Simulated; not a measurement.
# Barriers and T(E) in SiC/BP/TaC, part 2 of 5

Is SiC/BP/TaC a contact for electrons or for holes? The semiconductor is SiC zinc blende(111), undoped, with its far face capped by hydrogen, and the metal is TaC rock salt(111), with BP zinc blende(111) between them (whole bilayers). After relaxation the nearest pair at the metal is C–B at 2.46 Å, at a slant. The common net has a side of 3.097 Å, which strains the semiconductor by +0.0 %, the layer between by -3.7 % and the metal by -2.2 %, against typed lattice constants near PBE's. The first steps treat the bulk crystals alone.

PBE DFT, plane waves, PAW files (the session's first sound run).

So far. Step 2 (The strained electrode, electrode SiC zinc blende(111)): Little changed from the start: no atom moved by 0.005 Å and no cell edge by 0.1 %. Step 3 (Layer spacing of the electrode, electrode TaC rock …): Little changed from the start: no atom moved by 0.005 Å and no cell edge by 0.1 %.

## Step 4: Relaxation

System of this step: SiC/BP/TaC. The cell holds 18 atoms: 6 C, 3 Si, 3 P, 3 B, 2 Ta and 1 H. Cell: a = 3.097 Å, b = 3.097 Å, c = 36.339 Å, α = 90.0°, β = 90.0°, γ = 120.0°. Vacuum lies along c.

The bonds at the contact set its dipole, and with it the barrier heights, so the interface is relaxed first in a short slab. The dipole correction removes the field between the unlike outer faces.

The input, input.yaml:

```yaml
crystal:
  lattice:
    - [3.097, 0.0, 0.0]
    - [-1.5485, 2.6820806755, 0.0]
    - [0.0, 0.0, 36.3393576869]
  atoms:
    - { symbol: C, position: [0.0, 0.0, 0.2201469841] }
    - { symbol: Si, position: [0.33333333, 0.66666667, 0.2375445616] }
    - { symbol: C, position: [0.33333333, 0.66666667, 0.2897372941] }
    - { symbol: Si, position: [0.66666667, 0.33333333, 0.3071348716] }
    - { symbol: C, position: [0.66666667, 0.33333333, 0.3593276041] }
    - { symbol: Si, position: [0.0, 0.0, 0.3767251816] }
    - { symbol: P, position: [0.0, 0.0, 0.4380911535] }
    - { symbol: B, position: [0.33333333, 0.66666667, 0.4566366202] }
    - { symbol: P, position: [0.33333333, 0.66666667, 0.5122730203] }
    - { symbol: B, position: [0.66666667, 0.33333333, 0.5308184871] }
    - { symbol: P, position: [0.66666667, 0.33333333, 0.5864548872] }
    - { symbol: B, position: [0.0, 0.0, 0.6050003539] }
    - { symbol: C, position: [0.33333333, 0.66666667, 0.6352705642] }
    - { symbol: Ta, position: [0.66666667, 0.33333333, 0.6714161772] }
    - { symbol: C, position: [0.0, 0.0, 0.7075617901] }
    - { symbol: Ta, position: [0.33333333, 0.66666667, 0.743707403] }
    - { symbol: C, position: [0.66666667, 0.33333333, 0.7798530159] }
    - { symbol: H, position: [0.0, 0.0, 0.1898767738] }
kpoints:
  mp_grid: { grid: [8, 8, 1] }
scf:
  occupations: { method: fermi_dirac, width: 0.1 }
  max_iter: 150
hamiltonian:
  xc: pbe
efield:
  axis: 3
  dipole_correction: true
relax:
  f_tol: 0.04
  max_steps: 60
output:
  forces: true
```

Command:

```
$ dft run input.yaml --threads 4 --pin off --max-ram 16384MiB --backend cpu --events-out ev --progress --plain --runs-dir out
```

Numbers of over 12 decimals in the logs are rounded to 6 here.

Output:

```text
[...]
Crystal: 18 atoms, lattice volume = 301.849 Å³
Basis set: ecut = 420 eV, 5917 PW (Γ), exchange–correlation on 48×48×486 points (8 copies of the dense FFT grid, shifted against one another)
Bands: 62, of which v1, the nominal top of the filled ones, is band 44 counted from 1 (43 counted from 0)
Symmetry: 6 space group operations
[...]
k-points: 10 of 64 (time reversal used)
[...]
SCF iter   1: F=—  HF=-26025.816629 eV  |F-HF|=—  |Δ(HF+E_count)|=         —  Δρ=8.67e-3  dr2=6.27e0  ethr=1.77e-3  p=-0.129 e·Å  D=-7.71e-2 V/Å  ΔV_dip=2.80 eV  dr2_dipole=3.82e0  V_vac-E_F(+/−)=6.19/3.39 eV  ⟨swp⟩=9.0  Hψ=3612  notcnv=0  defer=25
efield: sawtooth ramp at fractional position 0.9349 (placed from the atoms, in the widest stretch of the axis that holds none; the zero of the levels goes with the place), width 0.1000; the density the first Hamiltonian is built on has a dipole p = -0.129 e·Å; the dipole correction subtracts the counter field D = -7.71e-2 V/Å, which shifts the + side's vacuum level by +2.80 eV against the − side's; the planar-averaged density in the ramp window peaks in size at 2.4e-4 e/Å³
[...]
SCF iter   2: F=—  HF=-26029.250852 eV  |F-HF|=—  |Δ(HF+E_count)|=    3.43e0  Δρ=3.31e-2  dr2=3.64e2  ethr=1.77e-3  p=-0.270 e·Å  D=-1.62e-1 V/Å  ΔV_dip=5.87 eV  dr2_dipole=2.88e2  V_vac-E_F(+/−)=7.15/1.28 eV  ⟨swp⟩=7.5  Hψ=1470  notcnv=0  defer=76  recentre
[...]
SCF iter  16: F=-26025.568148 eV  HF=-26025.568155 eV  |F-HF|=7.08e-6  |Δ(HF+E_count)|=   2.03e-6  Δρ=1.51e-5  dr2=4.97e-6  ethr=4.60e-8  p=-0.200 e·Å  D=-1.20e-1 V/Å  ΔV_dip=4.36 eV  dr2_dipole=2.35e-6  V_vac-E_F(+/−)=6.68/2.32 eV  ⟨swp⟩=3.3  Hψ=1360  notcnv=0
SCF 1 converged in 16 iterations: F = -26025.568148 eV  dr2 = 4.97e-6
[...]
relax step   1: F+E_penalty+E_count = -26025.56814774 eV  Δ(F+E_penalty+E_count) = +0.000e0 eV  max|allowed force component| = 4.277e0 eV/Å  Δτ_max = 0.0000 Å  (16 SCF iters, dr2 threshold 4.00e-5 eV, accepted)
[...]
SCF iter   1: F=—  HF=-26027.188975 eV  |F-HF|=—  |Δ(HF+E_count)|=         —  Δρ=1.97e-2  dr2=9.46e0  ethr=3.10e-3  p=-0.200 e·Å  D=-1.20e-1 V/Å  ΔV_dip=4.36 eV  dr2_dipole=3.95e0  V_vac-E_F(+/−)=6.93/2.57 eV  ⟨swp⟩=5.8  Hψ=2086  notcnv=0  defer=43
efield: sawtooth ramp at fractional position 0.9349 (handed on by an earlier solve), width 0.1000; the density the first Hamiltonian is built on has a dipole p = -0.200 e·Å; the dipole correction subtracts the counter field D = -1.20e-1 V/Å, which shifts the + side's vacuum level by +4.36 eV against the − side's; the planar-averaged density in the ramp window peaks in size at 1.1e-6 e/Å³
[...]
SCF iter   2: F=—  HF=-26026.997021 eV  |F-HF|=—  |Δ(HF+E_count)|=   1.92e-1  Δρ=1.37e-2  dr2=5.76e0  ethr=3.10e-3  p=-0.272 e·Å  D=-1.63e-1 V/Å  ΔV_dip=5.93 eV  dr2_dipole=3.44e0  V_vac-E_F(+/−)=7.21/1.28 eV  ⟨swp⟩=2.6  Hψ=1108  notcnv=0  defer=68
[...]
SCF iter   7: F=-26026.792625 eV  HF=-26026.792684 eV  |F-HF|=5.88e-5  |Δ(HF+E_count)|=   2.91e-6  Δρ=6.98e-5  dr2=6.13e-5  ethr=1.15e-7  p=-0.223 e·Å  D=-1.33e-1 V/Å  ΔV_dip=4.85 eV  dr2_dipole=7.86e-6  V_vac-E_F(+/−)=6.95/2.10 eV  ⟨swp⟩=4.1  Hψ=2529  notcnv=0
SCF 2 converged in 7 iterations: F = -26026.792625 eV  dr2 = 6.13e-5
relax step   2: F+E_penalty+E_count = -26026.79262540 eV  Δ(F+E_penalty+E_count) = -1.224e0 eV  max|allowed force component| = 1.189e0 eV/Å  Δτ_max = 0.1946 Å  (7 SCF iters, dr2 threshold 1.00e-4 eV, accepted)
[...]
SCF iter   7: F=-26026.920683 eV  HF=-26026.920685 eV  |F-HF|=2.19e-6  |Δ(HF+E_count)|=   1.99e-5  Δρ=4.19e-5  dr2=6.72e-6  ethr=1.02e-7  p=-0.231 e·Å  D=-1.39e-1 V/Å  ΔV_dip=5.04 eV  dr2_dipole=9.94e-7  V_vac-E_F(+/−)=7.06/2.02 eV  ⟨swp⟩=3.9  Hψ=2534  notcnv=0
SCF 3 converged in 7 iterations: F = -26026.920683 eV  dr2 = 6.72e-6
relax step   3: F+E_penalty+E_count = -26026.92068272 eV  Δ(F+E_penalty+E_count) = -1.281e-1 eV  max|allowed force component| = 5.250e-1 eV/Å  Δτ_max = 0.1923 Å  (7 SCF iters, dr2 threshold 8.83e-5 eV, accepted)
[...]
relax step   4: F+E_penalty+E_count = -26026.94237543 eV  Δ(F+E_penalty+E_count) = -2.169e-2 eV  max|allowed force component| = 4.570e-1 eV/Å  Δτ_max = 0.0366 Å  (6 SCF iters, dr2 threshold 2.13e-5 eV, accepted)
[...]
relax step   5: F+E_penalty+E_count = -26026.98197571 eV  Δ(F+E_penalty+E_count) = -3.960e-2 eV  max|allowed force component| = 2.489e-1 eV/Å  Δτ_max = 0.0888 Å  (6 SCF iters, dr2 threshold 4.07e-5 eV, accepted)
[...]
relax step   6: F+E_penalty+E_count = -26026.98050942 eV  Δ(F+E_penalty+E_count) = +1.466e-3 eV  max|allowed force component| = 3.650e-1 eV/Å  Δτ_max = 0.0456 Å  (7 SCF iters, dr2 threshold 1.84e-5 eV, rejected (line search))
[...]
relax step   7: F+E_penalty+E_count = -26026.98709678 eV  Δ(F+E_penalty+E_count) = -5.121e-3 eV  max|allowed force component| = 1.095e-1 eV/Å  Δτ_max = 0.0228 Å  (10 SCF iters, accepted)
[...]
relax step   8: F+E_penalty+E_count = -26026.98827129 eV  Δ(F+E_penalty+E_count) = -1.175e-3 eV  max|allowed force component| = 7.720e-3 eV/Å  Δτ_max = 0.0133 Å  (6 SCF iters, dr2 threshold 2.32e-6 eV, accepted)
[...]
SCF iter   4: F=-26026.988272 eV  HF=-26026.988272 eV  |F-HF|=3.36e-8  |Δ(HF+E_count)|=   4.11e-9  Δρ=2.11e-6  dr2=4.56e-8  ethr=1.15e-10  p=-0.229 e·Å  D=-1.37e-1 V/Å  ΔV_dip=4.99 eV  dr2_dipole=1.19e-11  V_vac-E_F(+/−)=6.99/2.00 eV  ⟨swp⟩=5.0  Hψ=2150  notcnv=0
SCF 9 converged in 4 iterations: F = -26026.988272 eV  dr2 = 4.56e-8
relax step   9: F+E_penalty+E_count = -26026.98827242 eV  Δ(F+E_penalty+E_count) = -1.131e-6 eV  max|allowed force component| = 7.552e-3 eV/Å  Δτ_max = 0.0000 Å  (4 SCF iters, accepted)
SCF converged after 4 iterations
Free energy (F): -26026.988272 eV
[...]
Internal energy: -26026.859504 eV  (E = F + TS)
E sigma→0 (E₀):  -26026.923888 eV
Entropy (-TS):   -0.128768 eV (-7.154 meV/atom)
Fermi energy:    5.982904 eV
Dipole field:    D = -0.137299 V/Å  (p = -0.229031 e·Å, saw-weighted, corrected)
Work function:   Φ+ = 6.9907 eV   Φ− = 2.0013 eV
Levels:          The Fermi level and band energies are counted from a zero that moves with the ramp; work functions are not
[...]
--- Forces (eV/Å), atoms counted from 1 ---
  atom   1  C     -0.00000000    -0.00000000    -0.00093179
  atom   2  Si     0.00000000     0.00000000    -0.00140539
  atom   3  C     -0.00000000    -0.00000000     0.00300186
  atom   4  Si     0.00000000     0.00000000    -0.00461225
  atom   5  C     -0.00000000    -0.00000000     0.00754344
  atom   6  Si     0.00000000     0.00000000    -0.00645637
  atom   7  P      0.00000000    -0.00000000    -0.00064117
  atom   8  B      0.00000000     0.00000000    -0.00004567
  atom   9  P      0.00000000    -0.00000000    -0.00018834
  atom  10  B      0.00000000     0.00000000     0.00223601
  atom  11  P     -0.00000000    -0.00000000     0.00183778
  atom  12  B      0.00000000     0.00000000    -0.00421210
  atom  13  C      0.00000000     0.00000000     0.00414106
  atom  14  Ta     0.00000000     0.00000000     0.00217890
  atom  15  C     -0.00000000    -0.00000000    -0.00010445
  atom  16  Ta    -0.00000000    -0.00000000    -0.00434806
  atom  17  C     -0.00000000    -0.00000000     0.00331413
  atom  18  H      0.00000000     0.00000000    -0.00145964
  max |Σ_I F_I| component: 1.52e-4 eV/Å
--- Relaxed structure (9 steps of the walk, 8 accepted, 0 SCFs on fresh bases) ---
  F+E_penalty+E_count = -26026.98827242 eV   max|allowed force component| = 7.552e-3 eV/Å
  atoms:
    - { symbol: C, position: [0, 0, 0.218105] }
    - { symbol: Si, position: [0.333333, 0.666667, 0.234452] }
    - { symbol: C, position: [0.333333, 0.666667, 0.286707] }
    - { symbol: Si, position: [0.666667, 0.333333, 0.303712] }
    - { symbol: C, position: [0.666667, 0.333333, 0.356401] }
    - { symbol: Si, position: [0, 0, 0.372812] }
    - { symbol: P, position: [0, 0, 0.435947] }
    - { symbol: B, position: [0.333333, 0.666667, 0.454592] }
    - { symbol: P, position: [0.333333, 0.666667, 0.508904] }
    - { symbol: B, position: [0.666667, 0.333333, 0.527378] }
    - { symbol: P, position: [0.666667, 0.333333, 0.581984] }
    - { symbol: B, position: [0, 0, 0.600212] }
    - { symbol: C, position: [0.333333, 0.666667, 0.646904] }
    - { symbol: Ta, position: [0.666667, 0.333333, 0.679142] }
    - { symbol: C, position: [0, 0, 0.715281] }
    - { symbol: Ta, position: [0.333333, 0.666667, 0.753911] }
    - { symbol: C, position: [0.666667, 0.333333, 0.783464] }
    - { symbol: H, position: [0, 0, 0.187668] }
```

Wall time 25 s (4 threads of Intel Xeon Platinum 8488C (Sapphire Rapids), shared host); peak memory 0.89 GiB; 93 s of CPU time.

Step by step:

| step | energy less that of the first step (eV) | largest force component (eV/Å) |
| --- | --- | --- |
| 1 | 0.0000 | 4.2768 |
| 2 | -1.2245 | 1.1889 |
| 3 | -1.3525 | 0.5250 |
| 4 | -1.3742 | 0.4570 |
| 5 | -1.4138 | 0.2489 |
| 6 | -1.4124 | 0.3650 |
| 7 | -1.4189 | 0.1095 |
| 8 | -1.4201 | 0.0077 |
| 9 | -1.4201 | 0.0076 |

Relaxation step 6 was tried and not accepted.

Forces are held to the 6 operations that the run works with; a distortion that breaks them can't arise in this run.

The atoms that moved most (Å):

```csv
atom,dx,dy,dz,length
C13,0.000,0.000,0.423,0.423
Ta16,0.000,0.000,0.371,0.371
Ta14,0.000,0.000,0.281,0.281
C15,0.000,0.000,0.281,0.281
B12,0.000,0.000,-0.174,0.174
P11,0.000,0.000,-0.162,0.162
Si6,0.000,0.000,-0.142,0.142
C17,0.000,0.000,0.131,0.131
```

The relaxed structure:

```cif
data_structure
_symmetry_space_group_name_H-M 'P 1'
_symmetry_Int_Tables_number 1
_cell_length_a 3.0970
_cell_length_b 3.0970
_cell_length_c 36.3394
_cell_angle_alpha 90.000
_cell_angle_beta 90.000
_cell_angle_gamma 120.000
_cell_volume 301.85
loop_
_atom_site_label
_atom_site_type_symbol
_atom_site_fract_x
_atom_site_fract_y
_atom_site_fract_z
_atom_site_occupancy
C1 C 0.00000 0.00000 0.21810 1
Si2 Si 0.33333 0.66667 0.23445 1
C3 C 0.33333 0.66667 0.28671 1
Si4 Si 0.66667 0.33333 0.30371 1
C5 C 0.66667 0.33333 0.35640 1
Si6 Si 0.00000 0.00000 0.37281 1
P7 P 0.00000 0.00000 0.43595 1
B8 B 0.33333 0.66667 0.45459 1
P9 P 0.33333 0.66667 0.50890 1
B10 B 0.66667 0.33333 0.52738 1
P11 P 0.66667 0.33333 0.58198 1
B12 B 0.00000 0.00000 0.60021 1
C13 C 0.33333 0.66667 0.64690 1
Ta14 Ta 0.66667 0.33333 0.67914 1
C15 C 0.00000 0.00000 0.71528 1
Ta16 Ta 0.33333 0.66667 0.75391 1
C17 C 0.66667 0.33333 0.78346 1
H18 H 0.00000 0.00000 0.18767 1
```

This step gave:

* free energy: -26026.9883 eV
* Fermi energy: 5.983 eV
* work function, upper face: 6.991 eV
* work function, lower face: 2.001 eV
* dipole moment: -0.2290 e·Å
* dipole field: -0.1373 V/Å

The largest force component on a free atom ends at 0.0076 eV/Å. The work functions of the outer faces are 2.00 and 6.99 eV.

(Part 2 of 5 ends here.)

[Logs are printed without paths, hosts, clocks, repeated set-up lines and the standing remarks that a program may print on its own settings, such as how far it seeks lower states.]

[Hosts, paths, dates, database ids (printed as entryN), source tags and the programs' standing remarks are cut or masked in the printed files.]
